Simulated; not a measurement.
# Calculated records

```
! title: How Au(111) screens a field
! method: plane-wave DFT, r2SCAN, built-in PAW (and 2 further levels or steps)
! program: unnamed code
! settings of one run: cutoff 500 eV, 24×24×1 k-mesh, Fermi-Dirac occupations, smearing width 0.1 eV, metal Au, face 111, 6 layers
! cost: 10 runs, 32 min in all on 8 threads of Arm Neoverse N1, shared host (the runs of this entry)
! notes: The program’s warnings: xc potential rough in thin density. The atoms are held at bulk positions with the tabulated experimental lattice constant.
! work function: 5.17 eV
! image plane, upper face: 1.50 Å
! induced electrons on the upper face over ε₀E: -1.00
! equivalent conductor thickness p/(ε₀AE): 14.8 Å
! inner field over outer field: -0.00102
CELL_PARAMETERS angstrom
2.88500 0.00000 0.00000
1.44250 2.49848 0.00000
0.00000 0.00000 29.77795
ATOMIC_POSITIONS crystal
Au 0.33333 0.33333 0.30224
Au 0.66667 0.66667 0.38134
Au 0.00000 0.00000 0.46045
Au 0.33333 0.33333 0.53955
Au 0.66667 0.66667 0.61866
Au 0.00000 0.00000 0.69776
```

[Logs are printed without paths, hosts, clocks, repeated set-up lines and the standing remarks that a program may print on its own settings, such as how far it seeks lower states.]

[Hosts, paths, dates, database ids (printed as entryN), source tags and the programs' standing remarks are cut or masked in the printed files.]

[Maps of the electrostatic potential energy from the program leave out the sawtooth potential of an applied field or a dipole correction, so their vacuum need not be flat; planar profiles and work functions include it.]
